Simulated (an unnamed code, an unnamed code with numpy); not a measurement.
# Ba2SeS (invented, alpha-NaFeO2 type): doping and the phonons, part 3 of 3

Wanted: phonon shifts of Ba2SeS (invented, alpha-NaFeO2 type) against carrier density. The cell was relaxed beforehand at this level; its volume lies 1.0 % over that of the starting entry.

unnamed code; DFT PBE, scalar-relativistic, plane waves, PAW.

So far. Step 9 (Self-consistent run, charge 0 e/cell): At this level the gap is 2.11 eV on the k-mesh of the self-consistent run, which can miss the band edges. The relaxed cell has a = 4.624, c = 22.679 Å (conventional setting).

## Step 14: Phonons, charge 0.16 e/cell

input.yaml

```yaml
crystal:
  lattice:
    - [2.3119980058, 1.3348325036, 7.5597139869]
    - [-2.3119980058, 1.3348325036, 7.5597139869]
    - [0.0, -2.6696655094, 7.5597138982]
  atoms:
    - { symbol: S, position: [1.0, 0.0, 0.0] }
    - { symbol: Se, position: [0.5, 0.5, 0.5] }
    - { symbol: Ba, position: [0.252753963, 0.252753963, 0.252753963] }
    - { symbol: Ba, position: [0.747246037, 0.747246037, 0.747246037] }
total_charge: 0.16
kpoints:
  mp_grid: { grid: [9, 9, 9] }
hamiltonian:
  xc: pbe
scf:
  occupations: { method: fermi_dirac, width: 0.05 }
  n_extra_bands: 10
output:
  eigenvalues: true
phonons:
  method: dfpt
```

The run is started by

```console
$ dft run input.yaml --threads 4 --pin off --max-ram 8192MiB --backend cpu --events-out ev --progress --plain --runs-dir out
```

Numbers of over 12 decimals in the logs are rounded to 6 here.

The log of the run:

```text
[...]
Crystal: 4 atoms, lattice volume = 139.982 Å³
Basis set: ecut = 420 eV, 2743 PW (Γ), exchange–correlation on 108×108×108 points (8 copies of the dense FFT grid, shifted against one another)
Bands: 31, of which v1, the nominal top of the filled ones, is band 21 counted from 1 (20 counted from 0)
Symmetry: 12 space group operations
k-points: 205 of 729 (irreducible under 2 space group operations, time reversal used)
[...]
k-point 1: bands = [... 17 lower, 4.9597, 5.5215, 5.7891, 5.8358, 9.5697, 9.6165, 9.9672, 9.9727, ... 6 higher]
  k-point 2: bands = [... 17 lower, 4.9982, 5.2230, 5.5782, 5.6767, 9.3299, 10.1782, 10.3985, 10.5992, ... 6 higher]
  k-point 204: bands = [... 17 lower, 5.0943, 5.3514, 5.5572, 5.5598, 9.4040, 9.8328, 10.4027, 10.6094, ... 6 higher]
[...]
ASR residual: 5.416e-5 → 0.000e0 eV/Å²; symmetrization residual: 1.080e-5 eV/Å²
  ASR residual per site (eV/Å²): 2.76e-5 5.42e-5 1.22e-5 1.22e-5
[...]
[key lines of the parts left out:]
SCF converged after 12 iterations
Free energy (F): -18279.574656 eV
Fermi energy:    5.806066 eV
```

Elapsed: 1.8 min, on 4 threads of AMD EPYC 9R45, shared host; peak memory 3.2 GiB; 6.7 min of CPU time.

## Step 15: Ground state, charge 0.4 e/cell

input.yaml, as its differences from that of step 14:

```diff
@@ -10,3 +10,3 @@
     - { symbol: Ba, position: [0.747246037, 0.747246037, 0.747246037] }
-total_charge: 0.16
+total_charge: 0.4
 kpoints:
@@ -19,4 +19,5 @@
 output:
+  forces: true
+  stress: true
   eigenvalues: true
-phonons:
-  method: dfpt
+  populations: true
```

The log of the run:

```text
[...]
Crystal: 4 atoms, lattice volume = 139.982 Å³
Basis set: ecut = 420 eV, 2743 PW (Γ), FFT grids on a1−a3, a2−a3, a3, exchange–correlation on 64×64×108 points (8 copies of the dense FFT grid, shifted against one another)
Bands: 31, of which v1, the nominal top of the filled ones, is band 21 counted from 1 (20 counted from 0)
Symmetry: 12 space group operations
[...]
k-point 2: bands = [... 17 lower, 4.9699, 5.1802, 5.5311, 5.6167, 9.3927, 10.2342, 10.4512, 10.6486, ... 6 higher]
  k-point 84: bands = [... 17 lower, 5.0709, 5.3192, 5.4956, 5.4979, 9.4648, 9.8914, 10.4646, 10.6599, ... 6 higher]
--- Löwdin populations: 4 sites ---
  site symbol       q [e]
     0      S      7.1976
     1     Se     17.1422
     2     Ba      8.3820
     3     Ba      8.3820
  spilling = 0.011928 (of n_electrons = 41.600000)
[key lines of the parts left out:]
SCF converged after 10 iterations
Free energy (F): -18280.950990 eV
Fermi energy:    5.673439 eV
P = ⅓ Tr σ = 2.0626 GPa (20.626 kbar)
```

Wall time 3.4 s (4 threads); peak memory 0.71 GiB.

Forces of up to 0.12 eV/Å remain, so this geometry is not at rest at this level.

## Step 16: Phonons, charge 0.4 e/cell

input.yaml, as its differences from that of step 15:

```diff
@@ -19,5 +19,4 @@
 output:
-  forces: true
-  stress: true
   eigenvalues: true
-  populations: true
+phonons:
+  method: dfpt
```

The log of the run:

```text
[...]
Crystal: 4 atoms, lattice volume = 139.982 Å³
Basis set: ecut = 420 eV, 2743 PW (Γ), exchange–correlation on 108×108×108 points (8 copies of the dense FFT grid, shifted against one another)
Bands: 31, of which v1, the nominal top of the filled ones, is band 21 counted from 1 (20 counted from 0)
Symmetry: 12 space group operations
k-points: 205 of 729 (irreducible under 2 space group operations, time reversal used)
[...]
k-point 1: bands = [... 17 lower, 4.9354, 5.4657, 5.7349, 5.7726, 9.6271, 9.6731, 10.0216, 10.0305, ... 6 higher]
  k-point 2: bands = [... 17 lower, 4.9699, 5.1802, 5.5310, 5.6166, 9.3926, 10.2341, 10.4511, 10.6486, ... 6 higher]
  k-point 204: bands = [... 17 lower, 5.0708, 5.3192, 5.4955, 5.4979, 9.4647, 9.8913, 10.4646, 10.6598, ... 6 higher]
[...]
ASR residual: 5.610e-5 → 0.000e0 eV/Å²; symmetrization residual: 1.390e-5 eV/Å²
  ASR residual per site (eV/Å²): 5.61e-5 4.96e-5 4.44e-6 4.44e-6
[...]
[key lines of the parts left out:]
SCF converged after 13 iterations
Free energy (F): -18280.950990 eV
Fermi energy:    5.673403 eV
```

Wall time 1.8 min (4 threads); peak memory 3.2 GiB.

## Step 17: The series

This step: DFT PBE, scalar-relativistic, plane waves, PAW (unnamed code with numpy post-processing).

At the cell of the ground state; adiabatic phonons, no LO-TO term. Series, by row:

| cell charge x on a uniform background (positive: holes) (e/cell) | carriers (cm^-3) | pressure change (GPa) | gap between the band sets (eV) | Fermi level - valence top (eV) | largest force component (eV/Å) | highest Γ mode (cm⁻¹) | lowest optical Γ mode (cm⁻¹) | lowest mode off Γ (cm⁻¹) |
| --- | --- | --- | --- | --- | --- | --- | --- | --- |
| -0.4 | 2.86e21 | -2.496 | 2.077 | 2.667 | 0.03 | 180.9 | 71.1 | - |
| -0.16 | 1.14e21 | -1.028 | 2.098 | 2.405 | 0.0101 | 182 | 69.4 | - |
| -0.04 | 2.86e20 | -0.264 | 2.109 | 2.204 | 0.0022 | 182.4 | 68.5 | - |
| 0 | 0 | 0 | 2.113 | - | 1.00e-4 | 182.4 | 68.2 | - |
| 0.04 | 2.86e20 | 0.208 | 2.139 | -0.012 | 0.0211 | 181.8 | 68.5 | - |
| 0.16 | 1.14e21 | 0.831 | 2.211 | -0.1007 | 0.067 | 180.1 | 69.6 | - |
| 0.4 | 2.86e21 | 2.063 | 2.345 | -0.1681 | 0.1217 | 176.4 | 71.4 | - |

Table of frequency by cell charge x on a uniform background (positive: holes):

| cell charge x on a uniform background (positive: holes) (e/cell) | highest Γ mode (cm⁻¹) | lowest optical Γ mode (cm⁻¹) |
| --- | --- | --- |
| -0.400 | 181 | 71.1 |
| -0.160 | 182 | 69.4 |
| -0.040 | 182 | 68.5 |
| 0.000 | 182 | 68.2 |
| 0.040 | 182 | 68.5 |
| 0.160 | 180 | 69.6 |
| 0.400 | 176 | 71.4 |

## Step 18: Results

```
cell charge x on a uniform background (positive: holes) (e/cell), first and last : -0.4 and 0.4
pressure change (GPa), first and last                                            : -2.496 and 2.063
gap between the band sets (eV), first and last                                   : 2.077 and 2.345
Fermi level - valence top (eV), first and last                                   : 2.667 and -0.1681
largest force component (eV/Å), first and last                                   : 0.03 and 0.1217
highest Γ mode (cm⁻¹), first and last                                            : 180.9 and 176.4
lowest optical Γ mode (cm⁻¹), first and last                                     : 71.1 and 71.4
```

With electrons at 2.9e21 cm⁻³ the highest zone-centre frequency falls by 0.8 %. With holes at 2.9e21 cm⁻³ the highest zone-centre frequency falls by 3.3 %. The highest zone-centre frequency goes from 182 to 176 cm⁻¹ at the last point. Frequencies are ranked by size, not followed by pattern, so where modes cross a single mode can soften far more than these figures show. In the members of the series only the zone centre was solved for the phonons. The ions stay at the places of the neutral crystal. The added charge is neutralised by a uniform background, so no dopant atoms are present, and the pressure of such a cell depends on that convention. Spin–orbit coupling is left out, which can shift and split bands of the heavier elements. The structure was built on a prototype and is not known to exist; its stability against other structures was not tested.

[Launcher and loader lines and one remark on files are left out of these logs.]

[Logs are printed without paths, hosts, clocks, repeated set-up lines and the standing remarks that a program may print on its own settings, such as how far it seeks lower states.]

[Hosts, paths, dates, database ids (printed as entryN), source tags and the programs' standing remarks are cut or masked in the printed files.]
